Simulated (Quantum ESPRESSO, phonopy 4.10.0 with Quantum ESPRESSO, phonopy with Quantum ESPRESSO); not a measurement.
# WSe2: vibrational entropy S against temperature, fitted and tested on a withheld row

System: WSe2, 1 W and 2 Se in the cell. Cell as run: a = 3.270, b = 3.270, c = 18.360 Å, angles 90.0, 90.0, 120.0°, 3 atoms.

Method: DFT PBEsol, plane waves, GBRV ultrasoft pseudopotentials (phonopy 4.10.0 with Quantum ESPRESSO 7.5). Settings shared by all rows: X PBEsol, P GBRV ultrasoft, cutoff 40 Ry, smearing width 0.002 Ry, 3×3×1 k-mesh, own relaxed cell on, 3×3×1 supercell, displacement 0.02 Å, n displaced cells 3. Values taken over the cell's volume include its vacuum. These are harmonic frequencies at zero temperature: anharmonic shifts and linewidths and thermal expansion are left out. Spin-orbit coupling is left out, which can matter for the heavy elements here. The sheet is repeated along c with vacuum between and no cut of the Coulomb interaction; the bending branch near Γ is rough.

Harmonic thermodynamic functions per atom, summed by phonopy over a mesh off the zone centre; melting is ignored.

Computed values, one withheld:

| temperature (K) | vibrational entropy S (J/mol-atom/K) |
| --- | --- |
| 0 | 0.00 |
| 50 | 2.99 |
| 100 | 9.65 |
| 200 | 22.14 |
| 300 | 31.16 |
| 400 | 37.93 |
| 500 | 43.31 |
| 600 | 47.75 |
| 700 | ? |
| 800 | 54.82 |
| 900 | 57.73 |
| 1000 | 60.34 |

Q: Fit the rows given and predict the vibrational entropy S at temperature = 700 K.

**Law.** At high temperature the harmonic entropy is S = 3R [ln(T/θ₀) + 1] + b/T², with kθ₀ the geometric mean of ħω, so S − 3R ln T is a straight line in 1/T² (3R = 24.943 J/(mol K), T in K). Only rows from 300 K up are used. In symbols, S − 3R ln T = c0 + c1 (10⁴/T²), with vibrational entropy S in J/mol-atom/K.

**Fit.** Least squares on 7 rows: the means are 0.0399084 for 10⁴/T² and -111.71 for S − 3R ln T; the sums about the means are Sxx = 0.00797109 and Sxy = 0.0672395. So c1 = Sxy/Sxx = 8.4354 and c0 = -111.71 − c1 × 0.0399084 = -112.046.

| temperature (K) | 10⁴/T² | S − 3R ln T | computed | fit | computed − fit |
| --- | --- | --- | --- | --- | --- |
| 300 | 0.11111 | -111.1117 | 31.16 | 31.163 | -0.003 |
| 400 | 0.0625 | -111.5175 | 37.93 | 37.929 | 0.001 |
| 500 | 0.04 | -111.7035 | 43.31 | 43.305 | 0.005 |
| 600 | 0.027778 | -111.8112 | 47.75 | 47.749 | 0.001 |
| 800 | 0.015625 | -111.9169 | 54.82 | 54.823 | -0.003 |
| 900 | 0.012346 | -111.9449 | 57.73 | 57.733 | -0.003 |
| 1000 | 0.01 | -111.9629 | 60.34 | 60.341 | -0.001 |

The intercept is 3R (1 − ln θ₀), so θ₀ = exp(1 − c0/3R) = 243 K, or 169 cm⁻¹.

**Prediction.** At temperature = 700 K, 10⁴/T² = 0.020408, the fit gives S − 3R ln T = -111.8739, so the law predicts 51.532 J/mol-atom/K. The computed value is 51.53 J/mol-atom/K, within one unit of its last digit of the prediction. The row lies between fitted rows, so this is an interpolation.

The run (Quantum ESPRESSO, forces on displaced supercells, PBEsol, WSe2, 3 atoms in the unit cell, k-mesh 3×3×1, supercell 3×3×1) took 21 min on 8 threads of Arm Neoverse V1, shared host.

[Hosts, paths, dates, database ids (printed as entryN), source tags and the programs' standing remarks are cut or masked in the printed files.]
